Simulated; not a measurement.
# Dielectric response of AlN (110) films, part 2 of 7

How well do thin zincblende AlN (110) films screen a perpendicular field?

Plane-wave DFT, PBEsol, built-in PAW.

So far. Step 2 (Relaxing the film, 10 atoms, units 5): The gap is 2.32 eV, with the valence edge 5.52 eV and the conduction edge 3.20 eV under the upper vacuum level.

### 3. Single point on the relaxed film, 10 atoms, units 5

The film was relaxed beforehand; a single point on the relaxed positions gives its levels and potential.

input.yaml reads:

```yaml
crystal:
  lattice:
    - [3.0971277, 0.0, 0.0]
    - [0.0, 4.38, 0.0]
    - [0.0, 0.0, 24.1942554032]
  atoms:
    - { symbol: Al, position: [0.5, 0.5364360649, 0.3802524432] }
    - { symbol: "N", position: [0.0, 0.7355610139, 0.3725030781] }
    - { symbol: Al, position: [0.0, -0.0068341242, 0.4342529566] }
    - { symbol: "N", position: [0.5, 0.23980587, 0.435644222] }
    - { symbol: Al, position: [0.5, 0.4943320683, 0.5000000044] }
    - { symbol: "N", position: [0.0, 0.745730274, 0.4999999958] }
    - { symbol: Al, position: [0.0, -0.0068341025, 0.5657470497] }
    - { symbol: "N", position: [0.5, 0.2398058795, 0.5643557744] }
    - { symbol: Al, position: [0.5, 0.5364360544, 0.6197475611] }
    - { symbol: "N", position: [0.0, 0.7355610019, 0.6274969147] }
kpoints:
  mp_grid: { grid: [8, 6, 1] }
hamiltonian:
  xc: pbesol
scf:
  occupations: { method: fixed }
  convergence: { dr2_threshold: 1.0e-09 }
efield:
  axis: 3
  dipole_correction: true
  ramp_position: 0.97
  ramp_width: 0.06
output:
  eigenvalues: true
  write_potential: true
  write_density: true
  volumetric_format: npy
```

Run with:

```sh
$ dft run input.yaml --threads 4 --pin off --max-ram 16384MiB --backend cpu --events-out ev --progress --plain --runs-dir out
```

Numbers of over 12 decimals in the logs are rounded to 6 here.

The log of the run:

```text
[...]
Crystal: 10 atoms, lattice volume = 328.205 Å³
Basis set: ecut = 420 eV, 6393 PW (Γ)
Bands: 30, of which v1, the nominal top of the filled ones, is band 20 counted from 1 (19 counted from 0)
Symmetry: 2 space group operations
k-points: 20 of 48 (time reversal used)
[...]
SCF iter   1: F=—  HF=-4525.489905 eV  |F-HF|=—  |Δ(HF+E_count)|=         —  Δρ=6.27e-3  dr2=1.38e-1  ethr=1.77e-3  p=0.000 e·Å  D=1.16e-7 V/Å  ΔV_dip=-0.00 eV  dr2_dipole=4.73e-8  V_vac-E_F(+/−)=5.15/5.15 eV  ⟨swp⟩=5.8  Hψ=2877  notcnv=0  defer=158
[...]
SCF iter  10: F=-4525.454823 eV  HF=-4525.454823 eV  |F-HF|=4.82e-11  |Δ(HF+E_count)|=   2.95e-9  Δρ=1.57e-7  dr2=1.02e-10  ethr=2.50e-12  p=0.000 e·Å  D=4.93e-7 V/Å  ΔV_dip=-0.00 eV  dr2_dipole=3.60e-12  V_vac-E_F(+/−)=5.52/5.52 eV  ⟨swp⟩=17.9  Hψ=3631  notcnv=0
SCF 1 converged in 10 iterations: F = -4525.454823 eV  dr2 = 1.02e-10
[...]
SCF converged after 10 iterations
Free energy (F): -4525.454823 eV
[...]
Internal energy: -4525.454823 eV  (E = F + TS)
E sigma→0 (E₀):  -4525.454823 eV
Fermi energy:    -1.369108 eV
Dipole field:    D = -0.000001 V/Å  (p = -0.000003 e·Å, saw-weighted, corrected)
Work function:   Φ+ = 5.5228 eV   Φ− = 5.5228 eV
[...]
--- Band table (eV; the first three rows and the last of 20) ---
  k-point 0: bands = [... 16 lower, -2.2631, -2.1030, -1.9011, -1.8464, 0.9544, 1.7716, 1.8350, 3.5341, ... 6 higher]
  k-point 1: bands = [... 16 lower, -2.3270, -2.2235, -2.2004, -1.7456, 1.4467, 1.9171, 2.1705, 3.7870, ... 6 higher]
  k-point 2: bands = [... 16 lower, -2.5001, -2.4568, -2.0675, -1.7522, 2.0464, 2.2622, 3.0847, 4.3402, ... 6 higher]
  k-point 19: bands = [... 16 lower, -2.9278, -2.8868, -1.7670, -1.3691, 2.5893, 2.7659, 4.1005, 4.7063, ... 6 higher]
```

Wall time 6.8 s (4 threads of Arm Neoverse V1, shared host); peak memory 0.67 GiB; 26 s of CPU time.

The column dr2 measures how far the density is from self-consistency, as an energy; F and HF (Harris–Foulkes) agree once it is small.

Numbers from this step:

- dipole along the normal: -2.72e-6 e·Å

Running mean over 1.549 Å of the planar mean; the ramp of the sawtooth is left out. Table of electron's electrostatic potential energy less the highest filled level by z:

| z (Å) | electron's electrostatic potential energy less the highest filled level (eV) |
| --- | --- |
| 3.0 | 5.52 |
| 3.5 | 5.52 |
| 4.0 | 5.52 |
| 4.5 | 5.52 |
| 5.0 | 5.52 |
| 5.5 | 5.52 |
| 6.0 | 5.51 |
| 6.5 | 5.49 |
| 7.0 | 5.37 |
| 7.5 | 4.87 |
| 8.0 | 2.83 |
| 8.5 | -0.602 |
| 9.0 | -3.18 |
| 9.5 | -4.54 |
| 10.0 | -4.88 |
| 10.5 | -4.68 |
| 11.0 | -4.20 |
| 11.5 | -4.05 |
| 12.0 | -4.04 |
| 12.5 | -4.04 |
| 13.0 | -4.12 |
| 13.5 | -4.46 |
| 14.0 | -4.87 |
| 14.5 | -4.74 |
| 15.0 | -3.87 |
| 15.5 | -1.75 |
| 16.0 | 1.52 |
| 16.5 | 4.34 |
| 17.0 | 5.26 |
| 17.5 | 5.46 |
| 18.0 | 5.51 |
| 18.5 | 5.52 |
| 19.0 | 5.52 |
| 19.5 | 5.52 |
| 20.0 | 5.52 |
| 20.5 | 5.52 |
| 21.0 | 5.52 |

The gap is 2.32 eV, with the valence edge 5.52 eV and the conduction edge 3.20 eV under the upper vacuum level.

### 4. Single point, 10 atoms, units 5, field 0.05 V/Å

A sawtooth potential applies the field, turning back in the middle of the vacuum. With the dipole correction the typed value is the field outside the slab. The induced dipole is small, so the SCF threshold is tight.

Edit input.yaml of step 3 so:

```diff
@@ -22,3 +22,3 @@
   occupations: { method: fixed }
-  convergence: { dr2_threshold: 1.0e-09 }
+  convergence: { dr2_threshold: 1.0e-10 }
 efield:
@@ -28,4 +28,4 @@
   ramp_width: 0.06
+  amplitude: 0.05
 output:
-  eigenvalues: true
   write_potential: true
```

The log of the run:

```text
[...]
Crystal: 10 atoms, lattice volume = 328.205 Å³
Basis set: ecut = 420 eV, 6393 PW (Γ)
Bands: 30, of which v1, the nominal top of the filled ones, is band 20 counted from 1 (19 counted from 0)
Symmetry: 2 space group operations
k-points: 20 of 48 (time reversal used)
[...]
SCF iter   1: F=—  HF=-4539.385863 eV  |F-HF|=—  |Δ(HF+E_count)|=         —  Δρ=1.01e-1  dr2=4.46e1  ethr=3.10e-3  p=0.032 e·Å  D=1.79e-2 V/Å  ΔV_dip=-0.43 eV  dr2_dipole=2.39e-4  V_vac-E_F(+/−)=12.34/11.67 eV  ⟨swp⟩=5.7  Hψ=2846  notcnv=0  defer=147
[...]
SCF iter  14: F=-4525.455488 eV  HF=-4525.455488 eV  |F-HF|=3.46e-11  |Δ(HF+E_count)|=  1.92e-10  Δρ=7.41e-8  dr2=1.43e-11  ethr=1.00e-12  p=0.027 e·Å  D=1.47e-2 V/Å  ΔV_dip=-0.35 eV  dr2_dipole=2.37e-15  V_vac-E_F(+/−)=5.88/5.13 eV  ⟨swp⟩=18.9  Hψ=3742  notcnv=0
SCF 1 converged in 14 iterations: F = -4525.455488 eV  dr2 = 1.43e-11
[...]
SCF converged after 14 iterations
[...]
Free energy (F): -4525.455488 eV
[...]
Internal energy: -4525.455488 eV  (E = F + TS)
E sigma→0 (E₀):  -4525.455488 eV
Fermi energy:    -1.367677 eV
Dipole field:    D = 0.014671 V/Å  (p = 0.026611 e·Å, saw-weighted, corrected)
Work function:   not extracted (applied field tilts the vacuum); planar V_es + V_field profile in the machine report
[...]
--- Band table (eV; the first three rows and the last of 20) ---
  k-point 0: bands = [... 16 lower, -2.2629, -2.1020, -1.9085, -1.8390, 0.9525, 1.7723, 1.8348, 3.5301, ... 6 higher]
  k-point 1: bands = [... 16 lower, -2.3264, -2.2222, -2.2015, -1.7445, 1.4431, 1.9197, 2.1701, 3.7803, ... 6 higher]
  k-point 2: bands = [... 16 lower, -2.4965, -2.4548, -2.0691, -1.7506, 2.0376, 2.2703, 3.0841, 4.3332, ... 6 higher]
  k-point 19: bands = [... 16 lower, -2.9328, -2.8820, -1.7685, -1.3677, 2.5831, 2.7716, 4.1002, 4.7060, ... 6 higher]
```

The job ended after 8 s (4 threads; peak memory 0.65 GiB; 31 s of CPU time).

Numbers from this step:

| Property | Result |
| --- | --- |
| gap on the k-mesh | 2.320 eV |
| dipole along the normal | 0.02661 e·Å |

The dipole is 0.0266 e·Å, and the gap on the mesh 2.320 eV.

### 5. Single point, 10 atoms, units 5, field -0.05 V/Å

Edit input.yaml of step 4 so:

```diff
@@ -28,3 +28,3 @@
   ramp_width: 0.06
-  amplitude: 0.05
+  amplitude: -0.05
 output:
```

The log of the run:

```text
[...]
Crystal: 10 atoms, lattice volume = 328.205 Å³
Basis set: ecut = 420 eV, 6393 PW (Γ)
Bands: 30, of which v1, the nominal top of the filled ones, is band 20 counted from 1 (19 counted from 0)
Symmetry: 2 space group operations
k-points: 20 of 48 (time reversal used)
[...]
k-point 0: bands = [... 16 lower, -2.2629, -2.1020, -1.9085, -1.8390, 0.9525, 1.7723, 1.8348, 3.5301, ... 6 higher]
  k-point 1: bands = [... 16 lower, -2.3264, -2.2222, -2.2015, -1.7445, 1.4431, 1.9197, 2.1701, 3.7803, ... 6 higher]
  k-point 2: bands = [... 16 lower, -2.4965, -2.4548, -2.0691, -1.7506, 2.0376, 2.2703, 3.0841, 4.3332, ... 6 higher]
  k-point 19: bands = [... 16 lower, -2.9328, -2.8820, -1.7685, -1.3677, 2.5831, 2.7716, 4.1002, 4.7060, ... 6 higher]
[key lines of the parts left out:]
SCF converged after 14 iterations
Free energy (F): -4525.455488 eV
Fermi energy:    -1.367677 eV
Dipole field:    D = -0.014670 V/Å  (p = -0.026609 e·Å, saw-weighted, corrected)
```

Wall time 8 s (4 threads); peak memory 0.66 GiB.

The dipole is -0.0266 e·Å, and the gap on the mesh 2.320 eV.

### 6. Response with the atoms held, 10 atoms, units 5

This step: plane-wave DFT, PBEsol, built-in PAW; response to a field along the normal, atoms held.

The two fields give this film's response with the atoms held: the electronic part.

This step gave:

| Item | Value |
| --- | --- |
| equivalent conductor thickness p/(ε₀AE) | 7.099 Å |
| distance between the outer atoms | 6.169 Å |
| thickness | 7.743 Å |

Local field over the applied field, running mean. From the potentials at -0.05 and 0.05 V/Å; running mean over 1.549 Å, taken twice. Local field over applied field against z:

z (Å), local field over applied field and a bar from the least value:
```
      4.5      0.999 ##############################
      5.0      0.997 ##############################
      5.5      0.991 ##############################
      6.0      0.976 #############################
      6.5      0.937 ############################
      7.0      0.855 #########################
      7.5      0.715 ####################
      8.0      0.536 ##############
      8.5      0.354 #######
      9.0      0.222 ##
      9.5      0.160 
     10.0      0.157 
     10.5      0.176 #
     11.0      0.192 #
     11.5      0.195 #
     12.0      0.194 #
     12.5      0.194 #
     13.0      0.194 #
     13.5      0.184 #
     14.0      0.164 
     14.5      0.153 
     15.0      0.190 #
     15.5      0.295 #####
     16.0      0.462 ###########
     16.5      0.649 ##################
     17.0      0.807 #######################
     17.5      0.911 ###########################
     18.0      0.964 #############################
     18.5      0.987 ##############################
     19.0      0.995 ##############################
     19.5      0.998 ##############################
     20.0      1.000 ##############################
```

The induced electron density oscillates, so the rows of the table below give means over windows of 1 Å about each position, cut where the curve ends. Its maxima inside the range that stand out by 2 % of the span (Å: e/Å³ per V/Å): 8.1: 0.00328, 9.1: 0.00148, 10.9: 7.9e-4, 12.4: 9.3e-4, 14.0: 0.00144, 15.4: -5.4e-4. Its minima: 8.8: 5.4e-4, 10.2: -0.00144, 11.8: -9.3e-4, 13.3: -7.9e-4, 15.1: -0.00148, 16.1: -0.00328.

Electrons, planar mean, per unit field. Table of induced electron density by z; means over each step:

z (Å), induced electron density (e/Å³ per V/Å) and a bar from the least value:
```
        5    0.00002 ###############
        6    0.00016 ###############
        7    0.00102 ####################
        8    0.00281 ##############################
        9    0.00109 #####################
       10   -0.00088 ##########
       11    0.00038 #################
       12   -0.00009 ##############
       13   -0.00028 #############
       14    0.00086 ###################
       15   -0.00080 ##########
       16   -0.00265 
       17   -0.00139 #######
       18   -0.00023 #############
       19   -0.00003 ##############
       20    0.00000 ###############
```

By hand: between -0.05 and 0.05 V/Å the dipole changes by 0.05322 e·Å, a slope of 0.5322 e·Å²/V. A perfect conductor of thickness t has p = ε₀AEt, so t = 180.95 × 0.5322 / 13.565 = 7.10 Å (e/ε₀ = 180.95 V·Å, A in Å²).

The induced dipole is that of a conductor 7.10 Å thick.

### 7. Field on, atoms free, 10 atoms, field 0.05 V/Å

This step: plane-wave DFT, PBEsol, built-in PAW.

Now the atoms may follow the field. A weak field makes forces of meV/Å to tens of meV/Å, so the force tolerance is set well below the usual one.

Edit input.yaml of step 5 so:

```diff
@@ -28,3 +28,6 @@
   ramp_width: 0.06
-  amplitude: -0.05
+  amplitude: 0.05
+relax:
+  f_tol: 0.0006
+  max_steps: 70
 output:
```

The log of the run:

```text
[...]
Crystal: 10 atoms, lattice volume = 328.205 Å³
Basis set: ecut = 420 eV, 6393 PW (Γ), exchange–correlation on 48×60×324 points (8 copies of the dense FFT grid, shifted against one another)
Bands: 30, of which v1, the nominal top of the filled ones, is band 20 counted from 1 (19 counted from 0)
Symmetry: 2 space group operations
k-points: 20 of 48 (time reversal used)
[...]
SCF iter   1: F=—  HF=-4539.385897 eV  |F-HF|=—  |Δ(HF+E_count)|=         —  Δρ=1.01e-1  dr2=4.46e1  ethr=3.10e-3  p=0.032 e·Å  D=1.79e-2 V/Å  ΔV_dip=-0.43 eV  dr2_dipole=2.39e-4  V_vac-E_F(+/−)=12.34/11.67 eV  ⟨swp⟩=5.7  Hψ=2848  notcnv=0  defer=147
[...]
SCF iter  14: F=-4525.455460 eV  HF=-4525.455460 eV  |F-HF|=5.46e-12  |Δ(HF+E_count)|=  1.96e-10  Δρ=7.54e-8  dr2=1.50e-11  ethr=1.00e-12  p=0.027 e·Å  D=1.47e-2 V/Å  ΔV_dip=-0.35 eV  dr2_dipole=2.48e-14  V_vac-E_F(+/−)=5.88/5.13 eV  ⟨swp⟩=7.6  Hψ=3091  notcnv=0
SCF 1 converged in 14 iterations: F = -4525.455460 eV  dr2 = 1.50e-11
[...]
relax step   1: F+E_penalty+E_count = -4525.45545951 eV  Δ(F+E_penalty+E_count) = +0.000e0 eV  max|allowed force component| = 2.869e-2 eV/Å  Δτ_max = 0.0000 Å  (14 SCF iters, accepted)
[...]
SCF iter   8: F=-4525.455536 eV  HF=-4525.455536 eV  |F-HF|=1.91e-11  |Δ(HF+E_count)|=  9.83e-10  Δρ=1.01e-7  dr2=2.39e-11  ethr=1.00e-12  p=0.029 e·Å  D=1.62e-2 V/Å  ΔV_dip=-0.39 eV  dr2_dipole=5.60e-14  V_vac-E_F(+/−)=5.86/5.15 eV  ⟨swp⟩=6.0  Hψ=3511  notcnv=0
SCF 2 converged in 8 iterations: F = -4525.455536 eV  dr2 = 2.39e-11
relax step   2: F+E_penalty+E_count = -4525.45553650 eV  Δ(F+E_penalty+E_count) = -7.699e-5 eV  max|allowed force component| = 1.097e-2 eV/Å  Δτ_max = 0.0022 Å  (8 SCF iters, accepted)
SCF iter   1: F=—  HF=-4525.455484 eV  |F-HF|=—  |Δ(HF+E_count)|=         —  Δρ=6.07e-5  dr2=2.06e-5  ethr=3.50e-7  p=0.029 e·Å  D=1.62e-2 V/Å  ΔV_dip=-0.39 eV  dr2_dipole=3.49e-6  V_vac-E_F(+/−)=5.86/5.15 eV  ⟨swp⟩=2.5  Hψ=1417  notcnv=0  defer=160
[...]
SCF iter   7: F=-4525.455548 eV  HF=-4525.455548 eV  |F-HF|=4.64e-11  |Δ(HF+E_count)|=  3.67e-10  Δρ=1.77e-7  dr2=7.98e-11  ethr=1.00e-12  p=0.030 e·Å  D=1.66e-2 V/Å  ΔV_dip=-0.40 eV  dr2_dipole=1.13e-12  V_vac-E_F(+/−)=5.86/5.15 eV  ⟨swp⟩=7.3  Hψ=3093  notcnv=0
SCF 3 converged in 7 iterations: F = -4525.455548 eV  dr2 = 7.98e-11
relax step   3: F+E_penalty+E_count = -4525.45554844 eV  Δ(F+E_penalty+E_count) = -1.194e-5 eV  max|allowed force component| = 2.427e-3 eV/Å  Δτ_max = 0.0008 Å  (7 SCF iters, accepted)
SCF iter   1: F=—  HF=-4525.455478 eV  |F-HF|=—  |Δ(HF+E_count)|=         —  Δρ=1.10e-5  dr2=5.59e-7  ethr=2.13e-8  p=0.030 e·Å  D=1.66e-2 V/Å  ΔV_dip=-0.40 eV  dr2_dipole=7.18e-8  V_vac-E_F(+/−)=5.86/5.15 eV  ⟨swp⟩=2.0  Hψ=1294  notcnv=0  defer=117
[...]
SCF iter   6: F=-4525.455549 eV  HF=-4525.455549 eV  |F-HF|=9.09e-12  |Δ(HF+E_count)|=  1.59e-10  Δρ=8.13e-8  dr2=2.12e-11  ethr=1.00e-12  p=0.030 e·Å  D=1.66e-2 V/Å  ΔV_dip=-0.40 eV  dr2_dipole=1.07e-13  V_vac-E_F(+/−)=5.86/5.16 eV  ⟨swp⟩=7.2  Hψ=3046  notcnv=0
SCF 4 converged in 6 iterations: F = -4525.455549 eV  dr2 = 2.12e-11
relax step   4: F+E_penalty+E_count = -4525.45554900 eV  Δ(F+E_penalty+E_count) = -5.644e-7 eV  max|allowed force component| = 5.042e-4 eV/Å  Δτ_max = 0.0002 Å  (6 SCF iters, accepted)
NSCF: frozen V_eff on 20 k-points
[...]
SCF converged after 6 iterations
[...]
Free energy (F): -4525.455549 eV
[...]
Internal energy: -4525.455549 eV  (E = F + TS)
E sigma→0 (E₀):  -4525.455549 eV
Fermi energy:    -1.368871 eV
Dipole field:    D = 0.016642 V/Å  (p = 0.030185 e·Å, saw-weighted, corrected)
Work function:   not extracted (applied field tilts the vacuum); planar V_es + V_field profile in the machine report
[...]
--- Forces (eV/Å), atoms counted from 1 ---
  atom   1  Al    -0.00000000    -0.00025636     0.00001988
  atom   2  N     -0.00000000     0.00032139    -0.00008384
  atom   3  Al    -0.00000000    -0.00017375     0.00011412
  atom   4  N     -0.00000000     0.00012089     0.00013055
  atom   5  Al    -0.00000000    -0.00004741    -0.00045759
  atom   6  N     -0.00000000     0.00004032     0.00014767
  atom   7  Al    -0.00000000     0.00021690     0.00000446
  atom   8  N     -0.00000000    -0.00016815     0.00008481
  atom   9  Al    -0.00000000     0.00045059     0.00011314
  atom  10  N     -0.00000000    -0.00050419    -0.00007168
  max |Σ_I F_I| component: 1.50e-6 eV/Å
--- Band table (eV; the first three rows and the last of 20) ---
  k-point 0: bands = [... 16 lower, -2.2633, -2.1028, -1.9038, -1.8439, 0.9535, 1.7712, 1.8349, 3.5311, ... 6 higher]
  k-point 1: bands = [... 16 lower, -2.3271, -2.2232, -2.2008, -1.7454, 1.4454, 1.9173, 2.1702, 3.7822, ... 6 higher]
  k-point 2: bands = [... 16 lower, -2.4995, -2.4565, -2.0680, -1.7519, 2.0442, 2.2637, 3.0843, 4.3352, ... 6 higher]
  k-point 19: bands = [... 16 lower, -2.9284, -2.8864, -1.7675, -1.3689, 2.5878, 2.7668, 4.1004, 4.7059, ... 6 higher]
--- Relaxed structure (4 steps of the walk, 4 accepted, 0 SCFs on fresh bases) ---
  F+E_penalty+E_count = -4525.45554900 eV   max|allowed force component| = 5.042e-4 eV/Å
  atoms:
    - { symbol: Al, position: [0.5, 0.536609, 0.380303] }
    - { symbol: N, position: [0, 0.735698, 0.372443] }
    - { symbol: Al, position: [0, -0.00674525, 0.434256] }
    - { symbol: N, position: [0.5, 0.239868, 0.435639] }
    - { symbol: Al, position: [0.5, 0.494324, 0.500039] }
    - { symbol: N, position: [0, 0.745742, 0.499959] }
    - { symbol: Al, position: [0, -0.00691429, 0.565753] }
    - { symbol: N, position: [0.5, 0.239754, 0.564353] }
    - { symbol: Al, position: [0.5, 0.536262, 0.619807] }
    - { symbol: N, position: [0, 0.735403, 0.627448] }
```

Wall time 18 s (4 threads); peak memory 0.63 GiB; 68 s of CPU time.

No atom moved by 0.005 Å in the relaxation.

This step gave:

- gap on the k-mesh: 2.322 eV
- dipole along the normal: 0.03018 e·Å

The relaxation took 4 steps and lowered the energy by 8.9e-5 eV; the largest force on the free atoms ends at 5.0e-4 eV/Å.

The dipole is 0.0302 e·Å, and the gap on the mesh 2.322 eV.

### 8. Field on, atoms free, 10 atoms, field -0.05 V/Å

The opposite sign, again from the field-free geometry; the difference of the two cancels what relaxes without a field.

Edit input.yaml of step 7 so:

```diff
@@ -28,3 +28,3 @@
   ramp_width: 0.06
-  amplitude: 0.05
+  amplitude: -0.05
 relax:
```

The log of the run:

```text
[...]
Crystal: 10 atoms, lattice volume = 328.205 Å³
Basis set: ecut = 420 eV, 6393 PW (Γ), exchange–correlation on 48×60×324 points (8 copies of the dense FFT grid, shifted against one another)
Bands: 30, of which v1, the nominal top of the filled ones, is band 20 counted from 1 (19 counted from 0)
Symmetry: 2 space group operations
k-points: 20 of 48 (time reversal used)
[...]
- { symbol: N, position: [0, 0.735403, 0.372552] }
    - { symbol: Al, position: [0, -0.0069143, 0.434247] }
    - { symbol: N, position: [0.5, 0.239754, 0.435647] }
    - { symbol: Al, position: [0.5, 0.494324, 0.499961] }
    - { symbol: N, position: [0, 0.745742, 0.500041] }
    - { symbol: Al, position: [0, -0.00674524, 0.565744] }
    - { symbol: N, position: [0.5, 0.239868, 0.564361] }
    - { symbol: Al, position: [0.5, 0.536609, 0.619697] }
    - { symbol: N, position: [0, 0.735698, 0.627557] }
[key lines of the parts left out:]
SCF converged after 6 iterations
Free energy (F): -4525.455549 eV
Fermi energy:    -1.368871 eV
Dipole field:    D = -0.016641 V/Å  (p = -0.030183 e·Å, saw-weighted, corrected)
```

The job ended after 18 s (4 threads; peak memory 0.63 GiB; 69 s of CPU time).

Hardly anything moved in the relaxation; the energy changed by under 0.2 meV an atom.

The relaxation took 4 steps and lowered the energy by 9.0e-5 eV; the largest force on the free atoms ends at 5.1e-4 eV/Å.

The dipole is -0.0302 e·Å, and the gap on the mesh 2.322 eV.

### 9. Response with the atoms relaxed, 10 atoms, units 5

This step: plane-wave DFT, PBEsol, built-in PAW; response to a field along the normal, atoms relaxed.

The two relaxed runs give the static response.

This step gave:

* equivalent conductor thickness p/(ε₀AE): 8.053 Å
* distance between the outer atoms: 6.170 Å

Local field over the applied field, running mean. From the potentials at -0.05 and 0.05 V/Å; running mean over 1.549 Å, taken twice. Table of local field over applied field by z:

| z (Å) | local field over applied field |
| --- | --- |
| 5 | 0.997 |
| 6 | 0.979 |
| 7 | 0.848 |
| 8 | 0.456 |
| 9 | 0.102 |
| 10 | 0.0464 |
| 11 | 0.132 |
| 12 | 0.102 |
| 13 | 0.136 |
| 14 | 0.0687 |
| 15 | 0.0630 |
| 16 | 0.366 |
| 17 | 0.781 |
| 18 | 0.969 |
| 19 | 0.996 |
| 20 | 1.000 |

The induced dipole is that of a conductor 8.05 Å thick.

(Part 2 of 7 ends here.)

[Logs are printed without paths, hosts, clocks, repeated set-up lines and the standing remarks that a program may print on its own settings, such as how far it seeks lower states.]

[Hosts, paths, dates, database ids (printed as entryN), source tags and the programs' standing remarks are cut or masked in the printed files.]

[Maps of the electrostatic potential energy from the program leave out the sawtooth potential of an applied field or a dipole correction, so their vacuum need not be flat; planar profiles and work functions include it.]
